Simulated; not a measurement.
# Simulated STM of Pd(110)-(1x2)-In surface alloy

What would an STM show on Pd(110)-(1x2)-In surface alloy at several biases?

Method: plane-wave DFT, PBE, built-in PAW, in the first sound run; inputs show where later runs differ.

**1. Set-up**

The cell holds 10 atoms: 9 Pd and 1 In. Cell: a = 7.780 Å, b = 2.751 Å, c = 22.849 Å, α = 90.0°, β = 90.0°, γ = 90.0°. Vacuum lies along c.

**2. Relaxing the slab**

The structure is relaxed first, because levels and dipoles at a surface follow the positions of the outer atoms.

The input, input.yaml:

```yaml
crystal:
  lattice:
    - [7.78, 0.0, 0.0]
    - [0.0, 2.7506453788, 0.0]
    - [0.0, 0.0, 22.8492907576]
  atoms:
    - { symbol: Pd, position: [0.0, 0.0, 0.3720027939] }
    - { symbol: Pd, position: [0.5, 0.0, 0.3720027939] }
    - { symbol: Pd, position: [0.25, 0.5, 0.4321938389] }
    - { symbol: Pd, position: [0.75, 0.5, 0.4321938389] }
    - { symbol: Pd, position: [0.0, 0.0, 0.492384884] }
    - { symbol: Pd, position: [0.5, 0.0, 0.492384884] }
    - { symbol: Pd, position: [0.25, 0.5, 0.552575929] }
    - { symbol: Pd, position: [0.75, 0.5, 0.552575929] }
    - { symbol: Pd, position: [0.0, 0.0, 0.6127669741] }
    - { symbol: In, position: [0.5, 0.0, 0.6279972061] }
kpoints:
  mp_grid: { grid: [4, 10, 1] }
hamiltonian:
  xc: pbe
scf:
  occupations: { method: fermi_dirac, width: 0.1 }
  convergence: { dr2_threshold: 1.0e-08 }
efield:
  axis: 3
  dipole_correction: true
  ramp_position: 0.97
  ramp_width: 0.06
relax:
  f_tol: 0.015
  max_steps: 90
  constraints: [{ sites: [0, 1, 2, 3] }]
output:
  write_potential: true
  write_density: true
  volumetric_format: npy
```

Launch:

```console
dft run input.yaml --threads 4 --pin off --max-ram 6144MiB --backend cpu --events-out ev --progress --plain --runs-dir out
```

Numbers of over 12 decimals in the logs are rounded to 6 here.

The log of the run:

```text
Engine: dft, x86_64-unknown-linux-gnu
Pseudopotentials: kind: paw
Pseudopotential: Pd, paw, valence charge 18, recommended cutoff 420 eV (normal), Pd.paw
Pseudopotential: In, paw, valence charge 13, recommended cutoff 420 eV (normal), In.paw
Functional definition: PBE
  parameter kappa = 0.804
  parameter beta = 0.066725
  exchange = pbe_x(kappa = kappa, mu = beta*pi^2/3)
  correlation = pbe_c(beta = beta)
Crystal: 10 atoms, lattice volume = 488.975 Å³
Basis set: ecut = 420 eV, 9575 PW (Γ), exchange–correlation on 108×40×320 points (8 copies of the dense FFT grid, shifted against one another)
Bands: 105, of which v1, the nominal top of the filled ones, is band 88 counted from 1 (87 counted from 0)
Symmetry: 4 space group operations
Space group: Pmm2 (ITA 25), of the structure as read, at distance tolerance 7.9e-5 Å
k-points: 18 of 40
Non-local potential: Pd, projectors of the file, l = 0: 2, l = 1: 2, l = 2: 2, l = 3: 1
Non-local potential: In, projectors of the file, l = 0: 2, l = 1: 2, l = 2: 2, l = 3: 2
PAW form: soft (Blöchl's): semilocal exchange-correlation on the pseudo side does not see the compensation charge
PAW one-centre angular grid: Pd, 590 points (default); XC on 64 Gauss nodes
PAW one-centre angular grid: In, 590 points (default); XC on 64 Gauss nodes
Initial density: superposition of atomic densities (neutral atoms: chi_scale 0, normalization atom), corrected by the library's trained network
Initial wavefunctions: pseudopotential atomic-orbital guess
Functional: x = pbe(κ = 0.804, μ = 0.219515), c = pbe(β = 0.066725)
SCF iter   1: F=—  HF=-68350.843711 eV  |F-HF|=—  |Δ(HF+E_count)|=         —  Δρ=8.02e-3  dr2=2.67e0  ethr=1.77e-3  p=0.091 e·Å  D=3.37e-2 V/Å  ΔV_dip=-0.77 eV  dr2_dipole=7.53e-1  V_vac-E_F(+/−)=3.97/4.74 eV  ⟨swp⟩=8.7  Hψ=8426  notcnv=0  defer=27
efield: sawtooth ramp at fractional position 0.9700 (set: `efield.ramp_position`, or a place that a band, a saddle search or an elastic batch's reference lends), width 0.0600; the density the first Hamiltonian is built on has a dipole p = 0.091 e·Å; the dipole correction subtracts the counter field D = 3.37e-2 V/Å, which shifts the + side's vacuum level by -0.77 eV against the − side's; the planar-averaged density in the ramp window peaks in size at 2.6e-6 e/Å³
preconditioner: auto → LDOS  [metal: Δε(μ)=0.013 eV  Ē_g=7.464 eV  σ=0.100 eV  W_gap=0.03  n_scr=70 (ndim 8)  ℏωp=17.0 eV  f_vac=0.619  D(μ)=16.87/eV (n_scr^D=122)  β→1.0]
SCF iter   2: F=—  HF=-68350.788540 eV  |F-HF|=—  |Δ(HF+E_count)|=   5.52e-2  Δρ=3.96e-3  dr2=1.01e-1  ethr=1.53e-3  p=0.058 e·Å  D=2.13e-2 V/Å  ΔV_dip=-0.49 eV  dr2_dipole=3.28e-4  V_vac-E_F(+/−)=4.34/4.83 eV  ⟨swp⟩=2.5  Hψ=2327  notcnv=0  defer=94
SCF iter   3: F=—  HF=-68350.784154 eV  |F-HF|=—  |Δ(HF+E_count)|=   4.39e-3  Δρ=1.54e-3  dr2=5.03e-2  ethr=5.76e-5  p=0.060 e·Å  D=2.22e-2 V/Å  ΔV_dip=-0.51 eV  dr2_dipole=2.29e-3  V_vac-E_F(+/−)=4.28/4.79 eV  ⟨swp⟩=2.2  Hψ=3083  notcnv=0  defer=95
SCF iter   4: F=—  HF=-68350.780826 eV  |F-HF|=—  |Δ(HF+E_count)|=   3.33e-3  Δρ=9.31e-4  dr2=6.77e-3  ethr=2.88e-5  p=0.060 e·Å  D=2.23e-2 V/Å  ΔV_dip=-0.51 eV  dr2_dipole=1.68e-7  V_vac-E_F(+/−)=4.30/4.81 eV  ⟨swp⟩=2.0  Hψ=2629  notcnv=0  defer=95
SCF iter   5: F=—  HF=-68350.781280 eV  |F-HF|=—  |Δ(HF+E_count)|=   4.55e-4  Δρ=3.65e-4  dr2=2.29e-3  ethr=3.87e-6  p=0.060 e·Å  D=2.23e-2 V/Å  ΔV_dip=-0.51 eV  dr2_dipole=9.94e-5  V_vac-E_F(+/−)=4.31/4.82 eV  ⟨swp⟩=2.1  Hψ=2743  notcnv=0  defer=95
SCF iter   6: F=—  HF=-68350.781261 eV  |F-HF|=—  |Δ(HF+E_count)|=   1.97e-5  Δρ=1.60e-4  dr2=3.24e-4  ethr=1.31e-6  p=0.061 e·Å  D=2.26e-2 V/Å  ΔV_dip=-0.52 eV  dr2_dipole=1.44e-5  V_vac-E_F(+/−)=4.31/4.82 eV  ⟨swp⟩=1.8  Hψ=1999  notcnv=0  defer=95
SCF iter   7: F=—  HF=-68350.781259 eV  |F-HF|=—  |Δ(HF+E_count)|=   1.29e-6  Δρ=6.13e-5  dr2=2.84e-5  ethr=1.85e-7  p=0.061 e·Å  D=2.26e-2 V/Å  ΔV_dip=-0.52 eV  dr2_dipole=1.19e-6  V_vac-E_F(+/−)=4.31/4.83 eV  ⟨swp⟩=2.0  Hψ=2372  notcnv=0  defer=95
SCF iter   8: F=—  HF=-68350.781319 eV  |F-HF|=—  |Δ(HF+E_count)|=   5.91e-5  Δρ=2.14e-5  dr2=3.75e-6  ethr=1.62e-8  p=0.061 e·Å  D=2.26e-2 V/Å  ΔV_dip=-0.52 eV  dr2_dipole=6.38e-8  V_vac-E_F(+/−)=4.31/4.83 eV  ⟨swp⟩=2.0  Hψ=2654  notcnv=0  defer=95
SCF iter   9: F=—  HF=-68350.781327 eV  |F-HF|=—  |Δ(HF+E_count)|=   8.64e-6  Δρ=9.39e-6  dr2=1.22e-6  ethr=2.15e-9  p=0.061 e·Å  D=2.26e-2 V/Å  ΔV_dip=-0.52 eV  dr2_dipole=3.69e-11  V_vac-E_F(+/−)=4.31/4.83 eV  ⟨swp⟩=2.1  Hψ=2796  notcnv=0  defer=86
SCF iter  10: F=—  HF=-68350.781327 eV  |F-HF|=—  |Δ(HF+E_count)|=   2.69e-7  Δρ=4.68e-6  dr2=2.01e-7  ethr=6.99e-10  p=0.061 e·Å  D=2.26e-2 V/Å  ΔV_dip=-0.52 eV  dr2_dipole=3.64e-11  V_vac-E_F(+/−)=4.31/4.83 eV  ⟨swp⟩=2.1  Hψ=2485  notcnv=0  defer=86
SCF iter  11: F=—  HF=-68350.781328 eV  |F-HF|=—  |Δ(HF+E_count)|=   7.12e-7  Δρ=1.61e-6  dr2=3.58e-8  ethr=1.15e-10  p=0.061 e·Å  D=2.26e-2 V/Å  ΔV_dip=-0.52 eV  dr2_dipole=3.71e-10  V_vac-E_F(+/−)=4.31/4.82 eV  ⟨swp⟩=2.1  Hψ=2507  notcnv=0  defer=86
SCF iter  12: F=-68350.781328 eV  HF=-68350.781328 eV  |F-HF|=6.86e-8  |Δ(HF+E_count)|=   1.87e-7  Δρ=8.15e-7  dr2=4.42e-9  ethr=5.71e-12  p=0.061 e·Å  D=2.26e-2 V/Å  ΔV_dip=-0.52 eV  dr2_dipole=3.75e-11  V_vac-E_F(+/−)=4.31/4.82 eV  ⟨swp⟩=9.0  Hψ=11933  notcnv=0
SCF 1 converged in 12 iterations: F = -68350.781328 eV  dr2 = 4.42e-9
  greatest PAW one-centre occupation: 0.999 electrons in one spin orbital (limit 2), on the Pd atom at site 1 (counted from 0), in its partial waves of l = 0
relax step   1: F+E_penalty+E_count = -68350.78132790 eV  Δ(F+E_penalty+E_count) = +0.000e0 eV  max|allowed force component| = 8.855e-1 eV/Å  Δτ_max = 0.0000 Å  (12 SCF iters, accepted)
Initial density: handed on by an earlier stage of this run
Initial wavefunctions: those handed on with the density
iter 1 solved again at ethr=1.77e-4 eV; its pass at ethr=3.10e-3 eV (dr2=3.11e-1 eV) is discarded
SCF iter   1: F=—  HF=-68351.024785 eV  |F-HF|=—  |Δ(HF+E_count)|=         —  Δρ=8.47e-3  dr2=3.11e-1  ethr=1.77e-4  p=0.061 e·Å  D=2.26e-2 V/Å  ΔV_dip=-0.52 eV  dr2_dipole=6.94e-3  V_vac-E_F(+/−)=4.34/4.85 eV  ⟨swp⟩=1.3  Hψ=7693  notcnv=0  defer=109
[...]
SCF iter   9: F=—  HF=-68350.983082 eV  |F-HF|=—  |Δ(HF+E_count)|=   7.34e-8  Δρ=2.13e-6  dr2=6.01e-8  ethr=1.06e-10  p=0.061 e·Å  D=2.24e-2 V/Å  ΔV_dip=-0.51 eV  dr2_dipole=8.91e-10  V_vac-E_F(+/−)=4.35/4.86 eV  ⟨swp⟩=2.0  Hψ=2252  notcnv=0  defer=107
SCF iter  10: F=-68350.983082 eV  HF=-68350.983082 eV  |F-HF|=1.47e-8  |Δ(HF+E_count)|=   3.72e-8  Δρ=8.18e-7  dr2=7.17e-9  ethr=5.71e-12  p=0.061 e·Å  D=2.24e-2 V/Å  ΔV_dip=-0.51 eV  dr2_dipole=2.50e-10  V_vac-E_F(+/−)=4.35/4.86 eV  ⟨swp⟩=7.9  Hψ=12256  notcnv=0
SCF 3 converged in 10 iterations: F = -68350.983082 eV  dr2 = 7.17e-9
relax step   3: F+E_penalty+E_count = -68350.98308223 eV  Δ(F+E_penalty+E_count) = -2.181e-2 eV  max|allowed force component| = 2.656e-2 eV/Å  Δτ_max = 0.0723 Å  (10 SCF iters, accepted)
SCF iter   1: F=—  HF=-68350.983669 eV  |F-HF|=—  |Δ(HF+E_count)|=         —  Δρ=5.29e-4  dr2=1.14e-3  ethr=3.66e-6  p=0.061 e·Å  D=2.24e-2 V/Å  ΔV_dip=-0.51 eV  dr2_dipole=6.96e-7  V_vac-E_F(+/−)=4.35/4.86 eV  ⟨swp⟩=3.1  Hψ=4380  notcnv=0  defer=112
efield: sawtooth ramp at fractional position 0.9700 (set: `efield.ramp_position`, or a place that a band, a saddle search or an elastic batch's reference lends), width 0.0600; the density the first Hamiltonian is built on has a dipole p = 0.061 e·Å; the dipole correction subtracts the counter field D = 2.24e-2 V/Å, which shifts the + side's vacuum level by -0.51 eV against the − side's; the planar-averaged density in the ramp window peaks in size at 2.9e-6 e/Å³
preconditioner: auto → LDOS  [metal: Δε(μ)=0.024 eV  Ē_g=7.614 eV  σ=0.100 eV  W_gap=0.06  n_scr=70 (ndim 8)  ℏωp=17.0 eV  f_vac=0.620  D(μ)=17.33/eV (n_scr^D=126)  β→1.0]
SCF iter   2: F=—  HF=-68350.983736 eV  |F-HF|=—  |Δ(HF+E_count)|=   6.61e-5  Δρ=3.92e-4  dr2=1.73e-3  ethr=6.51e-7  p=0.060 e·Å  D=2.23e-2 V/Å  ΔV_dip=-0.51 eV  dr2_dipole=1.35e-4  V_vac-E_F(+/−)=4.35/4.86 eV  ⟨swp⟩=2.3  Hψ=3624  notcnv=0  defer=113
SCF iter   3: F=—  HF=-68350.983382 eV  |F-HF|=—  |Δ(HF+E_count)|=   3.53e-4  Δρ=8.16e-5  dr2=6.65e-5  ethr=6.51e-7  p=0.061 e·Å  D=2.24e-2 V/Å  ΔV_dip=-0.51 eV  dr2_dipole=1.07e-6  V_vac-E_F(+/−)=4.35/4.86 eV  ⟨swp⟩=2.0  Hψ=2939  notcnv=0  defer=113
SCF iter   4: F=—  HF=-68350.983426 eV  |F-HF|=—  |Δ(HF+E_count)|=   4.42e-5  Δρ=4.67e-5  dr2=1.66e-5  ethr=3.80e-8  p=0.061 e·Å  D=2.24e-2 V/Å  ΔV_dip=-0.51 eV  dr2_dipole=1.96e-9  V_vac-E_F(+/−)=4.35/4.86 eV  ⟨swp⟩=3.2  Hψ=3321  notcnv=0  defer=113
SCF iter   5: F=—  HF=-68350.983425 eV  |F-HF|=—  |Δ(HF+E_count)|=   1.03e-6  Δρ=1.84e-5  dr2=3.81e-6  ethr=9.46e-9  p=0.061 e·Å  D=2.24e-2 V/Å  ΔV_dip=-0.51 eV  dr2_dipole=9.55e-9  V_vac-E_F(+/−)=4.35/4.86 eV  ⟨swp⟩=2.0  Hψ=2626  notcnv=0  defer=113
SCF iter   6: F=—  HF=-68350.983417 eV  |F-HF|=—  |Δ(HF+E_count)|=   8.25e-6  Δρ=1.00e-5  dr2=1.19e-6  ethr=2.18e-9  p=0.061 e·Å  D=2.24e-2 V/Å  ΔV_dip=-0.51 eV  dr2_dipole=6.90e-11  V_vac-E_F(+/−)=4.35/4.86 eV  ⟨swp⟩=2.3  Hψ=2398  notcnv=0  defer=113
SCF iter   7: F=—  HF=-68350.983417 eV  |F-HF|=—  |Δ(HF+E_count)|=   4.70e-7  Δρ=3.45e-6  dr2=1.31e-7  ethr=6.80e-10  p=0.061 e·Å  D=2.24e-2 V/Å  ΔV_dip=-0.51 eV  dr2_dipole=8.22e-10  V_vac-E_F(+/−)=4.35/4.86 eV  ⟨swp⟩=2.0  Hψ=2452  notcnv=0  defer=113
SCF iter   8: F=—  HF=-68350.983418 eV  |F-HF|=—  |Δ(HF+E_count)|=   8.74e-8  Δρ=1.43e-6  dr2=2.66e-8  ethr=7.47e-11  p=0.061 e·Å  D=2.24e-2 V/Å  ΔV_dip=-0.51 eV  dr2_dipole=6.45e-10  V_vac-E_F(+/−)=4.35/4.86 eV  ⟨swp⟩=2.3  Hψ=2534  notcnv=0  defer=113
SCF iter   9: F=-68350.983418 eV  HF=-68350.983418 eV  |F-HF|=9.33e-9  |Δ(HF+E_count)|=   3.39e-8  Δρ=5.89e-7  dr2=6.70e-9  ethr=5.71e-12  p=0.061 e·Å  D=2.24e-2 V/Å  ΔV_dip=-0.51 eV  dr2_dipole=7.64e-10  V_vac-E_F(+/−)=4.35/4.86 eV  ⟨swp⟩=8.3  Hψ=11269  notcnv=0
SCF 4 converged in 9 iterations: F = -68350.983418 eV  dr2 = 6.70e-9
relax step   4: F+E_penalty+E_count = -68350.98341761 eV  Δ(F+E_penalty+E_count) = -3.354e-4 eV  max|allowed force component| = 4.784e-3 eV/Å  Δτ_max = 0.0114 Å  (9 SCF iters, accepted)
NSCF: frozen V_eff on 18 k-points
the band table was solved once a step of the walk had ended and its energy, with any forces and stress, was formed, with the checks that follow a solve (10201 applications of the Hamiltonian). They found nothing against the state; the energy, forces and stress were not computed again (output.eigenvalues in the input reference)
WARN: The output density's exchange-correlation potential varies sharply where the density is thin. Do not read a vacuum level from v_tot or v_xc, or from such a field of the output density. On a cell that repeats whose density bears no net charge and no dipole along the vacuum's axis use v_es (v_loc + v_h of the components); under efield.dipole_correction with no amplitude use v_es + v_field, which holds any externa [...]
SCF converged after 9 iterations
Free energy (F): -68350.983418 eV
Harris-Foulkes:  -68350.983418 eV  (|F-HF|=9.33e-9)
Internal energy: -68350.434942 eV  (E = F + TS)
E sigma→0 (E₀):  -68350.709180 eV
Entropy (-TS):   -0.548475 eV (-54.848 meV/atom)
Fermi energy:    2.778336 eV
Dipole field:    D = 0.022457 V/Å  (p = 0.060683 e·Å, saw-weighted, corrected)
Work function:   Φ+ = 4.3486 eV   Φ− = 4.8617 eV
Levels:          The Fermi level and band energies are counted from a zero that moves with the ramp; work functions are not
--- Per-component energies (eV) ---
  E_band       = -4057.452604
  E_kinetic    = 4866.126975
  E_local      = -257135.798131  (includes V_loc(G=0)·N_el)
  E_nonlocal   = 2326.111065
  E_hartree    = 125577.568213
  E_xc         = -1728.217995
  E_vxc        = -1996.411284  (∫ρ·V_xc dr)
  E_paw        = -37910.266330  (= ΣΔE_a)
  E_vpaw       = -3273.377469  (= ΣTr[D̂ρ^β])
  E_aug_tail   = 0.001981  (compensation charges beyond the density's cutoff)
  E_efield     = 0.000681  (sawtooth field / dipole correction)
  E_vefield    = 0.745742  (∫n·V_field dr)
  E_ewald      = 95654.038598
  E_smearing   = -0.548475  (= −TS)
  E_closure    = -0.000000  (closes the sum)
  Σ components = -68350.983418   (vs F -68350.983418, Δ=0.00e0)
--- Forces (eV/Å), atoms counted from 1 ---
  atom   1  Pd     0.00000000     0.00000000     0.29064181
  atom   2  Pd     0.00000000     0.00000000     0.10390766
  atom   3  Pd     0.09126766     0.00000000    -0.19864573
  atom   4  Pd    -0.09126766     0.00000000    -0.19864573
  atom   5  Pd     0.00000000     0.00000000    -0.00478417
  atom   6  Pd     0.00000000     0.00000000     0.00058356
  atom   7  Pd     0.00081624     0.00000000     0.00259219
  atom   8  Pd    -0.00081624     0.00000000     0.00259219
  atom   9  Pd     0.00000000     0.00000000     0.00245007
  atom  10  In     0.00000000     0.00000000    -0.00069236
  max |Σ_I F_I| component: 5.00e-7 eV/Å
--- Band table (eV; the first three rows and the last of 18) ---
  k-point 0: bands = [... 84 lower, 2.3884, 2.4704, 2.6231, 2.6792, 2.7235, 2.7249, 2.8734, 2.8921, ... 13 higher]
  k-point 1: bands = [... 84 lower, 2.2977, 2.3616, 2.3813, 2.4587, 2.6685, 2.7234, 2.8491, 3.3861, ... 13 higher]
  k-point 2: bands = [... 84 lower, 2.1826, 2.3838, 2.4737, 2.5246, 2.8008, 3.0971, 3.1664, 4.0657, ... 13 higher]
  k-point 17: bands = [... 84 lower, 2.8840, 2.9092, 3.3598, 3.4854, 5.1223, 5.2575, 5.6329, 5.7677, ... 13 higher]
--- Relaxed structure (4 steps of the walk, 4 accepted, 0 SCFs on fresh bases) ---
  F+E_penalty+E_count = -68350.98341761 eV   max|allowed force component| = 4.784e-3 eV/Å
  atoms:
    - { symbol: Pd, position: [0.0, 0.0, 0.3720027939] }
    - { symbol: Pd, position: [0.5, 0.0, 0.3720027939] }
    - { symbol: Pd, position: [0.25, 0.5, 0.432194] }
    - { symbol: Pd, position: [0.75, 0.5, 0.432194] }
    - { symbol: Pd, position: [0.0, 0.0, 0.493756] }
    - { symbol: Pd, position: [0.5, 0.0, 0.494625] }
    - { symbol: Pd, position: [0.252247, 0.5, 0.559512] }
    - { symbol: Pd, position: [0.747753, 0.5, 0.559512] }
    - { symbol: Pd, position: [0.0, 0.0, 0.615518] }
    - { symbol: In, position: [0.5, 0.0, 0.621969] }
```

The job ended after 74 s (4 threads of AMD EPYC 7B13 (Zen 3), shared host; peak memory 1.7 GiB; 4.8 min of CPU time).

Relaxation path:

| step | energy less that of the first step (eV) | largest force component (eV/Å) |
| --- | --- | --- |
| 1 | 0.0000 | 0.8855 |
| 2 | -0.1799 | 0.3883 |
| 3 | -0.2018 | 0.0266 |
| 4 | -0.2021 | 0.0048 |

Forces are held to the 4 operations that the run works with; a distortion that breaks them can't arise in this run.

The atoms that moved most (Å):

| atom | dx | dy | dz | length |
| --- | --- | --- | --- | --- |
| Pd7 | 0.017 | 0.000 | 0.158 | 0.159 |
| Pd8 | -0.017 | 0.000 | 0.158 | 0.159 |
| In10 | 0.000 | 0.000 | -0.138 | 0.138 |
| Pd9 | 0.000 | 0.000 | 0.063 | 0.063 |
| Pd6 | 0.000 | 0.000 | 0.051 | 0.051 |
| Pd5 | 0.000 | 0.000 | 0.031 | 0.031 |

This step gave:

| Quantity | Value |
| --- | --- |
| energy at zero smearing | -68350.7092 eV |
| work function, upper face | 4.349 eV |
| work function, lower face | 4.862 eV |
| dipole along the normal | 0.06068 e·Å |
| step between the vacuum levels | -0.5131 eV |

The relaxation took 4 steps and lowered the energy by 0.20 eV; the largest force on the free atoms ends at 0.0048 eV/Å.

The work function of the upper face is 4.35 eV.

[end of part 1 of 3]

[Logs are printed without paths, hosts, clocks, repeated set-up lines and the standing remarks that a program may print on its own settings, such as how far it seeks lower states.]

[Hosts, paths, dates, database ids (printed as entryN), source tags and the programs' standing remarks are cut or masked in the printed files.]
